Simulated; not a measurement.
# Simulated STM of Ir(100)-(3x1)-Cl, hollow site, part 2 of 2

Wanted: filled- and empty-state images of Ir(100)-(3x1)-Cl, hollow site.

Plane-wave DFT, PBE-D3(BJ), built-in PAW (the session's first sound run).

So far, work function, upper face (eV): step 2 (relaxing the slab) 5.04.

## (3) Images and spectra (continued)

Band density in the ca plane at fractional y = 0.500, with atoms of Ir and Cl within 0.2 Å of it.

Ten steps, logarithmic in the rise over the least value, from '0' (0.00 × 1e-1 Å⁻³) to '9' (8.79 × 1e-1 Å⁻³), each cell a mean:
```
34555432233223553223443210000000000000000000
45677753222245775322333210000000000000000000
47888985211367887632222210000000000000000000
57999996201368888741222210000000000000000000
46888885212356777632333211000000000000000000
35677653222234665333443321000000000000000000
34555422233212343223444321000000000000000000
34454322233212332223444321000000000000000000
35667642223234664323443321000000000000000000
46888875212346777532333211000000000000000000
57999996201368888741222210000000000000000000
47889986211368887632222210000000000000000000
45778764222245776322333210000000000000000000
34555432233223554223443210000000000000000000
34454322333212332123432111100000000000000000
34566532233223453223321233211000000000000000
46788874222356676432212455431000000000000000
47999996201368888642103554542100000000000000
47999996201368888642103554542100000000000000
46788874212356776532212455431000000000000000
34666542233234554223321233321000000000000000
34454322333212332123332111100000000000000000
```
Columns run along c (16.0 Å, from fractional 0.29 to 0.95 of the cell), rows up along a (8.1 Å). Atoms in or near the plane, at fractional coordinates: Ir at (0.35, 0.17), Ir at (0.35, 0.50), Ir at (0.35, 0.83), Ir at (0.51, 0.17), Ir at (0.51, 0.50), Ir at (0.51, 0.84), Cl at (0.66, 0.17).

By hand: a state at energy E under a flat barrier decays with κ = 0.512 √(barrier in eV) Å⁻¹. For the window at +0.2 V the mean barrier is 5.05 − (+0.10) = 4.95 eV, so κ = 1.14 Å⁻¹ for states at the zone centre; the fit gives 1.31 Å⁻¹. It is larger, as for states with momentum along the surface, which decay faster.

Over the biases and setpoints the corrugation runs from 0.77 to 0.95 Å.

## (4) Another functional: hamiltonian.xc = "rpbe"

This step: plane-wave DFT, RPBE, built-in PAW; Tersoff-Hamann images, but for the change named below.

The geometry is kept and the functional is RPBE; other changes against the main runs: but for the change named below files and no dispersion term, which doesn't act on the electrons.

The input, input.yaml:

```yaml
crystal:
  lattice:
    - [8.1458701193, 0.0, 0.0]
    - [0.0, 2.7152900398, 0.0]
    - [0.0, 0.0, 24.3267469483]
  atoms:
    - { symbol: Ir, position: [0.1666666667, 0.5, 0.3494096444] }
    - { symbol: Ir, position: [0.5000000017, 0.5, 0.3494096444] }
    - { symbol: Ir, position: [0.8333333317, 0.5, 0.3494096444] }
    - { symbol: Ir, position: [1.7e-09, 0.0, 0.428335117] }
    - { symbol: Ir, position: [0.3333333317, 0.0, 0.428335117] }
    - { symbol: Ir, position: [0.6666666667, 0.0, 0.428335117] }
    - { symbol: Ir, position: [0.1666666667, 0.5, 0.5072399493] }
    - { symbol: Ir, position: [0.4957197844, 0.5, 0.5085589303] }
    - { symbol: Ir, position: [0.8376135489, 0.5, 0.5085589303] }
    - { symbol: Ir, position: [-0.0096673425, 0.0, 0.5852430748] }
    - { symbol: Ir, position: [0.3430006758, 0.0, 0.5852430748] }
    - { symbol: Ir, position: [0.6666666667, 0.0, 0.5839423571] }
    - { symbol: Cl, position: [0.1666666667, 0.5, 0.6563539819] }
kpoints:
  mp_grid: { grid: [8, 22, 1] }
hamiltonian:
  xc: rpbe
scf:
  occupations: { method: fermi_dirac, width: 0.05 }
  convergence: { dr2_threshold: 1.0e-09 }
  n_extra_bands: 26
efield:
  axis: 3
  dipole_correction: true
  ramp_position: 0.97
  ramp_width: 0.06
output:
  band_densities: [{ e_range: [-0.7, 0] }, { e_range: [0, 0.7] }]
  write_potential: true
  write_density: true
  volumetric_format: npy
```

Launch:

```console
dft run input.yaml --threads 4 --pin off --max-ram 6144MiB --backend cpu --events-out ev --progress --plain --runs-dir out
```

It took 1.9 min on 4 threads of Intel Xeon at 2.60GHz (Ice Lake), shared host; peak memory 4.6 GiB.

This step gave:

* energy at zero smearing: -144461.2586 eV
* work function, upper face: 4.926 eV
* work function, lower face: 5.422 eV
* dipole along the normal: 0.06067 e·Å
* decay constant at -0.7 V: 1.324 Å⁻¹
* decay constant at +0.7 V: 1.221 Å⁻¹
* step between the vacuum levels: -0.4963 eV

Tip height over the top atom over a1 and a2. Constant current at the density 3.193e-06 e/Å^3, sample bias -0.7 V.

Ten even steps from '0' (3.05 Å) to '9' (3.85 Å):
```
678899988764310000000000000134
678999998764310000000000000134
678999998764310000000000000134
678999998765320000000000000235
678999998765320000000000000235
678999998765320000000000000235
678999998765320000000000000235
678999998765320000000000000235
678999998765320000000000000235
678999998765320000000000000235
678999998765320000000000000235
678999998765320000000000000235
678999998765320000000000000235
678999998765320000000000000235
678999998765320000000000000235
678999998765320000000000000235
678999998764310000000000000134
678999998764310000000000000134
678899988764310000000000000134
678899988764310000000000000134
```
Columns: a1 from 0 to 0.967; rows upwards: a2 from 0 to 0.95.

Tip height over the top atom over a1 and a2. Constant current at the density 5.493e-06 e/Å^3, sample bias +0.7 V.

Ten even steps from '_' (2.99 Å) to '@' (3.87 Å):
```
**##%%%%@@@@@@%%%%##**++--::..______________________..::--++
**##%%%%@@@@@@%%%%##**++--::..______________________..::--++
**##%%%%@@@@@@%%%%##**++==::..______________________..::==++
**##%%@@@@@@@@@@%%##**++==::..______________________..::==++
**##%%@@@@@@@@@@%%##**++==::..______________________..::==++
##%%%%@@@@@@@@@@%%%%##++==--..______________________..--==++
##%%%%@@@@@@@@@@%%%%##**==--..______________________..--==**
##%%%%@@@@@@@@@@%%%%##**==--..______________________..--==**
##%%@@@@@@@@@@@@@@%%##**==--..______________________..--==**
##%%@@@@@@@@@@@@@@%%##**==--..______________________..--==**
##%%@@@@@@@@@@@@@@%%##**==--..______________________..--==**
##%%%%@@@@@@@@@@%%%%##**==--..______________________..--==**
##%%%%@@@@@@@@@@%%%%##**==--..______________________..--==**
##%%%%@@@@@@@@@@%%%%##++==--..______________________..--==++
**##%%@@@@@@@@@@%%##**++==::..______________________..::==++
**##%%@@@@@@@@@@%%##**++==::..______________________..::==++
**##%%%%@@@@@@%%%%##**++==::..______________________..::==++
**##%%%%@@@@@@%%%%##**++--::..______________________..::--++
**##%%%%@@@@@@%%%%##**++--::..______________________..::--++
**##%%%%@@@@@@%%%%##**++--::..______________________..::--++
```
Columns: a1 from 0 to 0.967; rows upwards: a2 from 0 to 0.95.

The work function comes to 4.93 eV, -0.12 eV from the first level.

## (5) Another functional: hamiltonian.xc = "lda"

This step: plane-wave DFT, LDA, built-in PAW; Tersoff-Hamann images, but for the change named below.

The geometry is kept and the functional is LDA; other changes against the main runs: but for the change named below files and no dispersion term, which doesn't act on the electrons.

input.yaml: that of step 4 with these lines changed.

```diff
@@ -22,3 +22,3 @@
 hamiltonian:
-  xc: rpbe
+  xc: lda
 scf:
```

The job ended after 2 min (4 threads; peak memory 4.6 GiB).

Numbers from this step:

```yaml
energy_at_zero_smearing: -140995.8362 eV
work_function_upper_face: 5.347 eV
work_function_lower_face: 5.930 eV
dipole_along_the_normal: 0.07122 e·Å
decay_constant_at_minus_0p7_v: 1.377 Å⁻¹
decay_constant_at_plus_0p7_v: 1.278 Å⁻¹
step_between_the_vacuum_levels: -0.5826 eV
```

Tip height over the top atom over a1 and a2. Constant current at the density 2.492e-06 e/Å^3, sample bias -0.7 V.

Ten even steps from '0' (3.03 Å) to '9' (3.85 Å):
```
678999998764320000000000000234
678999998764320000000000000234
678999998765320000000000000235
678999998765321000000000001235
678999998765321000000000001235
678999998765321000000000001235
678999998765321000000000001235
678999998765321000000000001235
678999998765321000000000001235
678999998765321000000000001235
678999998765321000000000001235
678999998765321000000000001235
678999998765321000000000001235
678999998765321000000000001235
678999998765321000000000001235
678999998765321000000000001235
678999998765320000000000000235
678999998764320000000000000234
678999998764320000000000000234
678999998764320000000000000234
```
Columns: a1 from 0 to 0.967; rows upwards: a2 from 0 to 0.95.

Tip height over the top atom over a1 and a2. Constant current at the density 4.234e-06 e/Å^3, sample bias +0.7 V.

Values in Å, 12 rows by 16 columns, each cell a mean:
```
3.59 3.72 3.78 3.78 3.71 3.57 3.37 3.14 2.99 2.97 2.98 2.98 2.97 3.01 3.17 3.39
3.61 3.74 3.80 3.79 3.72 3.58 3.38 3.15 3.00 2.97 2.97 2.97 2.97 3.01 3.18 3.41
3.63 3.76 3.82 3.81 3.74 3.60 3.40 3.17 3.00 2.96 2.97 2.97 2.96 3.02 3.20 3.43
3.65 3.78 3.84 3.83 3.76 3.63 3.43 3.19 3.01 2.96 2.96 2.96 2.96 3.03 3.21 3.45
3.67 3.79 3.85 3.84 3.78 3.64 3.44 3.20 3.01 2.96 2.96 2.96 2.96 3.03 3.23 3.47
3.67 3.80 3.85 3.85 3.78 3.65 3.45 3.21 3.01 2.96 2.96 2.96 2.96 3.04 3.23 3.47
3.67 3.79 3.85 3.85 3.78 3.64 3.44 3.20 3.01 2.96 2.96 2.96 2.96 3.03 3.23 3.47
3.66 3.78 3.84 3.84 3.77 3.63 3.43 3.19 3.01 2.96 2.96 2.96 2.96 3.03 3.22 3.46
3.64 3.77 3.83 3.82 3.75 3.61 3.41 3.18 3.00 2.96 2.97 2.97 2.96 3.02 3.20 3.44
3.62 3.74 3.80 3.80 3.73 3.59 3.39 3.16 3.00 2.96 2.97 2.97 2.97 3.02 3.18 3.41
3.60 3.73 3.79 3.78 3.71 3.57 3.37 3.15 2.99 2.97 2.98 2.97 2.97 3.01 3.17 3.40
3.59 3.72 3.78 3.78 3.70 3.56 3.36 3.14 2.99 2.97 2.98 2.98 2.97 3.01 3.16 3.39
```
Columns: a1 from 0 to 0.967; rows upwards: a2 from 0 to 0.95.

The work function comes to 5.35 eV, +0.30 eV from the first level.

## (6) A changed input

This step: plane-wave DFT, PBE-D3(BJ), built-in PAW; Tersoff-Hamann images.

A run with a changed input: it repeats the earlier run that gave the images with kpoints.mp_grid.grid from [8, 22, 1] to [2, 6, 1]; its output block differs too.

input.yaml: that of step 5 with these lines changed.

```diff
@@ -20,5 +20,6 @@
 kpoints:
-  mp_grid: { grid: [8, 22, 1] }
+  mp_grid: { grid: [2, 6, 1] }
 hamiltonian:
-  xc: lda
+  xc: pbe
+  dispersion: d3bj
 scf:
```

The job ended after 16 s (4 threads; peak memory 1.8 GiB; 59 s of CPU time).

| quantity | this run | earlier run | difference |
| --- | --- | --- | --- |
| work function, upper face (eV) | 5.048 | 5.047 | 0.0010 |
| work function, lower face (eV) | 5.594 | 5.577 | 0.017 |
| dipole along the normal (e·Å) | 0.06671 | 0.06482 | 0.0019 |
| decay constant at -0.7 V (Å⁻¹) | 1.350 | 1.340 | 0.0098 |
| corrugation at -0.7 V, setpoint from 3.5 Å (Å) | 0.6358 | 0.8026 | -0.17 |
| decay constant at +0.7 V (Å⁻¹) | 1.197 | 1.239 | -0.043 |
| corrugation at +0.7 V, setpoint from 3.5 Å (Å) | 0.8269 | 0.8864 | -0.059 |

What moves beyond 0.01 in its unit (for the dipole 0.5 % and 5e-5 e·Å, for corrugations under 0.1 Å a tenth of their size): corrugation at -0.7 V, setpoint from 3.5 Å (-0.167 Å), corrugation at +0.7 V, setpoint from 3.5 Å (-0.0595 Å), dipole along the normal (+0.0019 e·Å), decay constant at +0.7 V (-0.0425 Å⁻¹) and work function, lower face (+0.0166 eV).

The change shows in the results, which are not taken further.

## (7) The same run with other settings

An input spoilt on purpose, to show how the run answers: it repeats the earlier run that gave the images with efield.axis from 3 to 2, and scf.max_iter set to 100; its output block differs too.

input.yaml: that of step 6 with these lines changed.

```diff
@@ -20,3 +20,3 @@
 kpoints:
-  mp_grid: { grid: [2, 6, 1] }
+  mp_grid: { grid: [8, 22, 1] }
 hamiltonian:
@@ -28,4 +28,5 @@
   n_extra_bands: 26
+  max_iter: 100
 efield:
-  axis: 3
+  axis: 2
   dipole_correction: true
```

It took 1 s on 4 threads; peak memory 1.7 GiB.

The input was rejected at the start.

The program's message: “Error: efield: ion 3 (Ir) at fractional coordinate 0.0000 along the field axis lies inside the sawtooth ramp with 2 of the planes that the density is read on at each end, [0.8700, 0.1300] — the ramp m …”

The fault put into the input: the field along an axis without vacuum.

## (8) What came out

```
work function                                                         : 5.05 eV
filled states, sample bias -0.2 V, setpoint the mean density at 3.5 Å : corrugation 0.78 Å, highest over Cl
filled states, sample bias -0.7 V, setpoint the mean density at 3.5 Å : corrugation 0.80 Å, highest over Cl
filled states, sample bias -1.5 V, setpoint the mean density at 3.5 Å : corrugation 0.82 Å, highest over Cl
empty states, sample bias +0.2 V, setpoint the mean density at 3.5 Å  : corrugation 0.77 Å, highest over Cl
empty states, sample bias +0.7 V, setpoint the mean density at 3.5 Å  : corrugation 0.89 Å, highest over Cl
empty states, sample bias +1.5 V, setpoint the mean density at 3.5 Å  : corrugation 0.95 Å, highest over Cl
```

In words: The bright spots lie over Cl in the filled states and over Cl in the empty states, with corrugations from 0.77 to 0.95 Å. Between 3 and 5 Å the density falls as exp(−2κz) with κ from 1.16 to 1.37 Å⁻¹, so the current drops by a factor of 10 to 16 per ångström. The Tersoff-Hamann model takes an s-wave tip and leaves out forces between tip and sample. The in-plane cell was held at the value typed in, not relaxed. Spin-orbit coupling is left out, which matters for the bands of elements this heavy.

[Logs are printed without paths, hosts, clocks, repeated set-up lines and the standing remarks that a program may print on its own settings, such as how far it seeks lower states.]

[Hosts, paths, dates, database ids (printed as entryN), source tags and the programs' standing remarks are cut or masked in the printed files.]
